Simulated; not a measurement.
# Simulated STM of V monolayer on Os(0001), started ferromagnetic, part 4 of 5

Wanted: filled- and empty-state images of V monolayer on Os(0001), started ferromagnetic.

Plane-wave DFT, PBE, built-in PAW (the session's first sound run).

So far, work function, upper face (eV): step 2 (relaxation, PBE) 4.47; step 3 (band densities for the images, PBE) 4.40; step 4 (another functional: hamiltonian.xc = "rpbe") 4.24.

### Step 5. Another functional: hamiltonian.xc = "lda"

This step: plane-wave DFT, LDA, built-in PAW; Tersoff-Hamann images, but for the change named below.

The geometry is kept and the functional is LDA; other changes against the main runs: but for the change named below files.

Input file input.yaml:

```yaml
crystal:
  lattice:
    - [5.48, 0.0, 0.0]
    - [1.37, 2.3729096064, 0.0]
    - [0.0, 0.0, 25.65292]
  atoms:
    - { symbol: Os, position: [0.0, 0.0, 0.3313462951] }
    - { symbol: Os, position: [0.5, 0.0, 0.3313462951] }
    - { symbol: Os, position: [0.33333333, 0.66666667, 0.4156731475] }
    - { symbol: Os, position: [0.83333333, 0.66666667, 0.4156731475] }
    - { symbol: Os, position: [1.1e-09, -1.1e-09, 0.4994725745] }
    - { symbol: Os, position: [0.5000000011, -1.1e-09, 0.4994725745] }
    - { symbol: Os, position: [0.3333333351, 0.6666666649, 0.5860892046] }
    - { symbol: Os, position: [0.8333333351, 0.6666666649, 0.5860892046] }
    - { symbol: V, position: [-1.84e-08, 1.84e-08, 0.6687840008], spin: 3.0 }
    - { symbol: V, position: [0.4999999816, 1.84e-08, 0.6687840008], spin: 3.0 }
magnetization:
  spin_polarized: true
kpoints:
  mp_grid: { grid: [12, 24, 1] }
hamiltonian:
  xc: lda
scf:
  occupations: { method: fermi_dirac, width: 0.05 }
  convergence: { dr2_threshold: 1.0e-09 }
  n_extra_bands: 22
efield:
  axis: 3
  dipole_correction: true
  ramp_position: 0.97
  ramp_width: 0.06
output:
  band_densities: [{ e_range: [-0.7, 0] }, { e_range: [0, 0.7] }]
  write_potential: true
  write_density: true
  volumetric_format: npy
```

Launch:

```console
dft run input.yaml --threads 8 --pin off --max-ram 12288MiB --backend cpu --events-out ev --progress --plain --runs-dir out
```

Numbers of over 12 decimals in the logs are rounded to 6 here.

The program printed:

```text
[...]
Crystal: 10 atoms, lattice volume = 333.579 Å³
Basis set: ecut = 420 eV, 6495 PW (Γ)
Bands: 99, of which v1, the nominal top of the filled ones, is band 77 counted from 1 (76 counted from 0)
Symmetry: 4 space group operations
k-points: 85 of 288 (time reversal used)
[...]
Starting moments: Σ|m| = 6 μB on 2 of 10 sites
[...]
SCF iter   1: F=—  HF=-94668.228885 eV  |F-HF|=—  |Δ(HF+E_count)|=         —  Δρ=5.94e-2 (↑5.94e-2 ↓4.69e-2)  dr2=4.73e1  dr2_m=7.06e0  M=1.558 μB ∫|m|=1.957 μB  β_m=0.41  ethr=3.10e-3  p=0.000 e·Å  D=2.78e-7 V/Å  ΔV_dip=-0.00 eV  dr2_dipole=1.04e1  V_vac-E_F(+/−)=7.36/7.36 eV  ⟨swp⟩=8.9  Hψ=79848  notcnv=0  defer=173
[...]
SCF iter  28: F=-94662.828015 eV  HF=-94662.828015 eV  |F-HF|=4.37e-11  |Δ(HF+E_count)|=  1.46e-11  Δρ=1.07e-8 (↑7.11e-9 ↓1.07e-8)  dr2=1.24e-11  dr2_m=1.34e-14  M=1.890 μB ∫|m|=2.056 μB  ethr=1.00e-12  p=0.069 e·Å  D=3.75e-2 V/Å  ΔV_dip=-0.96 eV  dr2_dipole=5.55e-12  V_vac-E_F(+/−)=4.71/5.67 eV  ⟨swp⟩=1.6  Hψ=36254  notcnv=0
SCF 1 converged in 28 iterations: F = -94662.828015 eV  dr2 = 1.24e-11
[...]
SCF converged after 28 iterations
an eigenvalue changed by more than its tolerance at an iteration that met the thresholds in force, so the SCF went on 7 times, its first undamped step at iteration 18: the last check found none over its tolerance
Magnetization: 1.8903 μB (77.9452 up, 76.0548 down)
Absolute magnetization: 2.0567 μB (∫|ρ↑−ρ↓|, with the PAW one-centre terms)
[...]
Per-site moments (μB) at R_I (Å): [(-0.00934966, 1.105477), (-0.00934966, 1.105477), (0.00628579, 1.100977), (0.00628579, 1.100977), (-0.00333887, 1.100977), (-0.00333887, 1.100977), (-0.019014, 1.091584), (-0.019014, 1.091584), (0.704813, 1.091584), (0.704813, 1.091584)]
Free energy (F): -94662.828015 eV
[...]
Internal energy: -94662.738190 eV  (E = F + TS)
E sigma→0 (E₀):  -94662.783103 eV
Entropy (-TS):   -0.089824 eV (-8.982 meV/atom)
Fermi energy:    6.977524 eV
Dipole field:    D = 0.037448 V/Å  (p = 0.069034 e·Å, saw-weighted, corrected)
Work function:   Φ+ = 4.7084 eV   Φ− = 5.6690 eV
[...]
--- Band table (eV; the first three rows and the last of 170) ---
  k-point 0 ↑: bands = [... 73 lower, 6.4925, 6.5595, 6.7371, 6.7371, 6.7831, 7.3274, 7.5335, 7.5335, ... 18 higher]
  k-point 1 ↑: bands = [... 73 lower, 6.4164, 6.4958, 6.6926, 6.7499, 6.7828, 7.1081, 7.5255, 7.5393, ... 18 higher]
  k-point 2 ↑: bands = [... 73 lower, 6.2778, 6.3936, 6.5800, 6.7001, 6.7826, 6.8861, 7.0257, 7.4061, ... 18 higher]
  k-point 84 ↓: bands = [... 73 lower, 6.8270, 6.9997, 6.9997, 7.2500, 7.2500, 7.6281, 7.6281, 8.3605, ... 18 higher]
--- Band densities, each state counted as filled ---
  window                                       electrons  max residual (eV)  cut levels
  e_range: [-0.7, 0]                 4.524306 + 3.913194             3.2e-6           0
  e_range: [0, 0.7]                  3.329861 + 4.156250             4.8e-4           0
```

The job ended after 8.9 min (8 threads of Arm Neoverse N1, shared host; peak memory 5.6 GiB; 67 min of CPU time).

Numbers from this step:

- energy at zero smearing: -94662.7831 eV
- total moment: 1.890 μB
- work function, upper face: 4.708 eV
- work function, lower face: 5.669 eV
- dipole along the normal: 0.06903 e·Å
- decay constant at -0.7 V: 1.155 Å⁻¹
- decay constant at +0.7 V: 1.095 Å⁻¹
- step between the vacuum levels: -0.9606 eV

Tip height over the top atom over a1 and a2. Constant current at the density 1.031e-03 e/Å^3, sample bias -0.7 V.

Ten even steps from '_' (2.976 Å) to '@' (3.018 Å):
```
____::==**####++--..____::==**####++--..
____::==**%%%%**==::____::==**%%%%**==::
....::==**%%@@##++--....::==**%%@@##++--
::..::==**%%@@%%**==::..::==**%%@@%%**==
--::--==**%%@@@@%%++--::--==**%%@@@@%%++
++----++**%%@@@@%%**++----++**%%@@@@%%**
++====++**%%@@@@@@##++====++**%%@@@@@@##
**++++++**%%@@@@@@%%**++++++**%%@@@@@@%%
##**++++**##@@@@@@%%##**++++**##@@@@@@%%
##********##%%%%%%%%##********##%%%%%%%%
##********######%%####********######%%##
****************************************
++************++++++++************++++++
++++********++++====++++********++++====
--==++******++==------==++******++==----
::--++******++--::::::--++******++--::::
..::==++****++--::....::==++****++--::..
__..--++****++--..____..--++****++--..__
__..--++**##**==::____..--++**##**==::__
____::++**##**++::______::++**##**++::__
```
Columns: a1 from 0 to 0.95; rows upwards: a2 from 0 to 0.95.

Tip height over the top atom over a1 and a2. Constant current at the density 1.269e-03 e/Å^3, sample bias -0.7 V, tip polarisation 0.4 along the up spin.

Ten even steps from '0' (2.983 Å) to '9' (3.015 Å):
```
00246775310024677531
00246886420024688642
10246887531024688753
21246898642124689864
32246899753224689975
43346899864334689986
54346899975434689997
65456899986545689998
65556789986555678998
75555788887555578888
65555677776555567777
65555566666555556666
55555555555555555555
45555554444555555444
34555543333455554333
23455543222345554322
12355543111235554311
01355553100135555310
00246653100024665310
00246764200024676420
```
Columns: a1 from 0 to 0.95; rows upwards: a2 from 0 to 0.95.

Tip height over the top atom over a1 and a2. Constant current at the density 1.264e-03 e/Å^3, sample bias +0.7 V.

Values in Å, 12 rows by 16 columns, each cell a mean:
```
2.991 2.992 2.996 3.001 3.004 3.002 2.998 2.994 2.991 2.992 2.996 3.001 3.004 3.002 2.998 2.994
2.993 2.993 2.996 3.001 3.005 3.005 3.002 2.997 2.993 2.993 2.996 3.001 3.005 3.005 3.002 2.997
2.996 2.995 2.997 3.001 3.005 3.006 3.004 3.000 2.996 2.995 2.997 3.001 3.005 3.006 3.004 3.000
2.999 2.998 2.998 3.001 3.005 3.007 3.006 3.003 2.999 2.998 2.998 3.001 3.005 3.007 3.006 3.003
3.002 3.000 3.000 3.002 3.005 3.006 3.006 3.004 3.002 3.000 3.000 3.002 3.005 3.006 3.006 3.004
3.003 3.001 3.001 3.002 3.004 3.005 3.005 3.005 3.003 3.001 3.001 3.002 3.004 3.005 3.005 3.005
3.002 3.002 3.002 3.002 3.003 3.003 3.003 3.003 3.002 3.002 3.002 3.002 3.003 3.003 3.003 3.003
3.001 3.001 3.002 3.002 3.001 3.001 3.000 3.000 3.001 3.001 3.002 3.002 3.001 3.001 3.000 3.000
2.998 3.000 3.001 3.002 3.001 2.999 2.997 2.997 2.998 3.000 3.001 3.002 3.001 2.999 2.997 2.997
2.995 2.997 3.000 3.002 3.001 2.998 2.996 2.994 2.995 2.997 3.000 3.002 3.001 2.998 2.996 2.994
2.992 2.995 2.999 3.002 3.002 2.999 2.995 2.992 2.992 2.995 2.999 3.002 3.002 2.999 2.995 2.992
2.991 2.993 2.998 3.001 3.003 3.000 2.996 2.992 2.991 2.993 2.998 3.001 3.003 3.000 2.996 2.992
```
Columns: a1 from 0 to 0.95; rows upwards: a2 from 0 to 0.95.

Tip height over the top atom over a1 and a2. Constant current at the density 9.629e-04 e/Å^3, sample bias +0.7 V, tip polarisation 0.4 along the up spin.

Values in Å, 12 rows by 16 columns, each cell a mean:
```
2.9944 2.9950 2.9978 3.0006 3.0024 3.0016 2.9992 2.9960 2.9944 2.9950 2.9978 3.0006 3.0024 3.0016 2.9992 2.9960
2.9954 2.9956 2.9979 3.0006 3.0030 3.0027 3.0008 2.9978 2.9954 2.9956 2.9979 3.0006 3.0030 3.0027 3.0008 2.9978
2.9974 2.9968 2.9982 3.0006 3.0032 3.0038 3.0024 3.0000 2.9974 2.9968 2.9982 3.0006 3.0032 3.0038 3.0024 3.0000
2.9992 2.9984 2.9990 3.0007 3.0032 3.0040 3.0036 3.0018 2.9992 2.9984 2.9990 3.0007 3.0032 3.0040 3.0036 3.0018
3.0008 2.9999 3.0000 3.0008 3.0030 3.0039 3.0040 3.0030 3.0008 2.9999 3.0000 3.0008 3.0030 3.0039 3.0040 3.0030
3.0018 3.0008 3.0008 3.0010 3.0022 3.0032 3.0034 3.0031 3.0018 3.0008 3.0008 3.0010 3.0022 3.0032 3.0034 3.0031
3.0016 3.0015 3.0014 3.0019 3.0016 3.0016 3.0016 3.0016 3.0016 3.0015 3.0014 3.0019 3.0016 3.0016 3.0016 3.0016
3.0002 3.0010 3.0017 3.0020 3.0010 3.0005 3.0000 3.0000 3.0002 3.0010 3.0017 3.0020 3.0010 3.0005 3.0000 3.0000
2.9986 2.9998 3.0010 3.0019 3.0008 2.9996 2.9986 2.9979 2.9986 2.9998 3.0010 3.0019 3.0008 2.9996 2.9986 2.9979
2.9965 2.9984 3.0004 3.0018 3.0008 2.9992 2.9972 2.9958 2.9965 2.9984 3.0004 3.0018 3.0008 2.9992 2.9972 2.9958
2.9950 2.9968 2.9993 3.0010 3.0010 2.9994 2.9969 2.9950 2.9950 2.9968 2.9993 3.0010 3.0010 2.9994 2.9969 2.9950
2.9942 2.9958 2.9984 3.0007 3.0018 3.0002 2.9976 2.9950 2.9942 2.9958 2.9984 3.0007 3.0018 3.0002 2.9976 2.9950
```
Columns: a1 from 0 to 0.95; rows upwards: a2 from 0 to 0.95.

Site moment by atom:

```csv
atom,site moment (μB)
Os1,-0.009
Os2,-0.009
Os3,0.006
Os4,0.006
Os5,-0.003
Os6,-0.003
Os7,-0.019
Os8,-0.019
V9,0.705
V10,0.705
```

The work function comes to 4.71 eV, +0.31 eV from the first level.

### Step 6. Varying the input

This step: plane-wave DFT, PBE, built-in PAW; Tersoff-Hamann images.

A run with a changed input: it repeats the earlier run that gave the images with kpoints.mp_grid.grid from [12, 24, 1] to [3, 6, 1]; its output block differs too.

input.yaml: that of step 5 with these lines changed.

```diff
@@ -19,5 +19,5 @@
 kpoints:
-  mp_grid: { grid: [12, 24, 1] }
+  mp_grid: { grid: [3, 6, 1] }
 hamiltonian:
-  xc: lda
+  xc: pbe
 scf:
```

The program printed:

```text
[...]
Crystal: 10 atoms, lattice volume = 333.579 Å³
Basis set: ecut = 420 eV, 6495 PW (Γ)
Bands: 99, of which v1, the nominal top of the filled ones, is band 77 counted from 1 (76 counted from 0)
Symmetry: 4 space group operations
k-points: 8 of 18 (time reversal used)
[...]
Starting moments: Σ|m| = 6 μB on 2 of 10 sites
[...]
SCF iter   1: F=—  HF=-96901.097943 eV  |F-HF|=—  |Δ(HF+E_count)|=         —  Δρ=5.38e-2 (↑5.38e-2 ↓4.40e-2)  dr2=3.95e1  dr2_m=5.81e0  M=1.906 μB ∫|m|=2.557 μB  β_m=0.44  ethr=3.10e-3  p=0.000 e·Å  D=2.78e-7 V/Å  ΔV_dip=-0.00 eV  dr2_dipole=8.88e0  V_vac-E_F(+/−)=6.93/6.93 eV  ⟨swp⟩=8.4  Hψ=6745  notcnv=0  defer=12
[...]
SCF iter   2: F=—  HF=-96897.676725 eV  |F-HF|=—  |Δ(HF+E_count)|=    3.42e0  Δρ=2.80e-2 (↑2.80e-2 ↓2.49e-2)  dr2=1.30e1  dr2_m=1.71e0  M=2.174 μB ∫|m|=2.610 μB  β_m=1.00  ethr=3.10e-3  p=0.008 e·Å  D=4.15e-3 V/Å  ΔV_dip=-0.11 eV  dr2_dipole=2.96e0  V_vac-E_F(+/−)=6.32/6.43 eV  ⟨swp⟩=2.5  Hψ=2779  notcnv=0  defer=129  κ⁻¹=1.0e0(r=1)
[...]
spin=Collinear: Resta preconditioning applied to the charge; magnetization (m = ρ↑ − ρ↓) channel mixes plain (no charge-response kernel on spin).
density mixer auto → broyden: gapped, with many states about μ (density of states about μ 1.83 of a free-electron gas's, 62 screened modes)
SCF iter   3: F=—  HF=-96896.719073 eV  |F-HF|=—  |Δ(HF+E_count)|=   9.58e-1  Δρ=8.67e-3 (↑7.23e-3 ↓8.67e-3)  dr2=3.64e0  dr2_m=3.13e-2  M=2.167 μB ∫|m|=2.404 μB  β_m=1.00  ethr=3.10e-3  p=-0.001 e·Å  D=-3.67e-4 V/Å  ΔV_dip=0.01 eV  dr2_dipole=1.35e0  V_vac-E_F(+/−)=5.50/5.49 eV  ⟨swp⟩=2.4  Hψ=2735  notcnv=0  defer=129  κ⁻¹=4.9e-2(r=2)
[...]
SCF iter  27: F=-96896.592566 eV  HF=-96896.592566 eV  |F-HF|=5.38e-10  |Δ(HF+E_count)|=  9.31e-10  Δρ=4.33e-7 (↑3.55e-7 ↓4.33e-7)  dr2=3.50e-10  dr2_m=4.46e-10  M=2.317 μB ∫|m|=2.687 μB  ethr=1.00e-12  p=0.054 e·Å  D=2.93e-2 V/Å  ΔV_dip=-0.75 eV  dr2_dipole=1.77e-10  V_vac-E_F(+/−)=4.45/5.20 eV  ⟨swp⟩=11.2  Hψ=6203  notcnv=0
SCF 1 converged in 27 iterations: F = -96896.592566 eV  dr2 = 3.50e-10
[...]
this state was not tested for a lower state beside it, because the mixer in use, unlike msr1, does not test its closes by its own steps (another_mixer; see scf.mixing.algorithm and scf.lower_state_search)
SCF converged after 27 iterations
Magnetization: 2.3166 μB (78.1583 up, 75.8417 down)
Absolute magnetization: 2.6889 μB (∫|ρ↑−ρ↓|, with the PAW one-centre terms)
[...]
Per-site moments (μB) at R_I (Å): [(-0.024671, 1.105477), (-0.024671, 1.105477), (0.0047725, 1.100977), (0.0047725, 1.100977), (-0.00560769, 1.100977), (-0.00560769, 1.100977), (-0.041255, 1.091584), (-0.041255, 1.091584), (0.880872, 1.091584), (0.880872, 1.091584)]
Free energy (F): -96896.592566 eV
[...]
Internal energy: -96896.556515 eV  (E = F + TS)
E sigma→0 (E₀):  -96896.574540 eV
Entropy (-TS):   -0.036051 eV (-3.605 meV/atom)
Fermi energy:    7.374819 eV
Dipole field:    D = 0.029277 V/Å  (p = 0.053971 e·Å, saw-weighted, corrected)
Work function:   Φ+ = 4.4455 eV   Φ− = 5.1966 eV
[...]
--- Band table (eV; the first three rows and the last of 16) ---
  k-point 0 ↑: bands = [... 73 lower, 6.8023, 6.8254, 7.0662, 7.0662, 7.0961, 7.5695, 7.8528, 7.8528, ... 18 higher]
  k-point 1 ↑: bands = [... 73 lower, 6.3351, 6.4002, 6.5721, 6.6935, 6.9430, 7.0035, 7.1563, 7.1640, ... 18 higher]
  k-point 2 ↑: bands = [... 73 lower, 6.8302, 6.9295, 7.0035, 7.6045, 7.7955, 7.8265, 7.9457, 7.9662, ... 18 higher]
  k-point 7 ↓: bands = [... 73 lower, 6.6561, 6.9012, 6.9012, 7.2255, 7.2255, 7.6275, 7.6275, 7.9026, ... 18 higher]
--- Band densities, each state counted as filled ---
  window                                       electrons  max residual (eV)  cut levels
  e_range: [-0.7, 0]                 4.388889 + 3.277778             3.0e-6           0
  e_range: [0, 0.7]                  4.111111 + 4.500000             3.6e-4           0
```

It took 36 s on 8 threads; peak memory 1.7 GiB; 4.4 min of CPU time.

```
                                                   quantity  this run  earlier run  difference
                             work function, upper face (eV)     4.446        4.398       0.047
                             work function, lower face (eV)     5.197        5.337       -0.14
                              dipole along the normal (e·Å)   0.05397      0.06745      -0.013
                                          total moment (μB)     2.317        2.281       0.035
                             decay constant at -0.7 V (Å⁻¹)     1.126        1.115       0.010
               corrugation at -0.7 V, setpoint from 3 Å (Å)   0.06056      0.04870       0.012
corrugation at -0.7 V, setpoint from 3 Å, polarised tip (Å)   0.05295      0.03714       0.016
                             decay constant at +0.7 V (Å⁻¹)     1.038        1.054      -0.016
               corrugation at +0.7 V, setpoint from 3 Å (Å)   0.02484      0.02762     -0.0028
```

What moves beyond 0.01 in its unit (for the dipole 0.5 % and 5e-5 e·Å, for corrugations under 0.1 Å a tenth of their size): dipole along the normal (-0.0135 e·Å), work function, lower face (-0.141 eV), work function, upper face (+0.0471 eV), corrugation at -0.7 V, setpoint from 3 Å, polarised tip (+0.0158 Å) and corrugation at -0.7 V, setpoint from 3 Å (+0.0119 Å), among others.

The change shows in the results, which are not taken further.

(Continued in part 5 of 5.)

[Logs are printed without paths, hosts, clocks, repeated set-up lines and the standing remarks that a program may print on its own settings, such as how far it seeks lower states.]

[Hosts, paths, dates, database ids (printed as entryN), source tags and the programs' standing remarks are cut or masked in the printed files.]
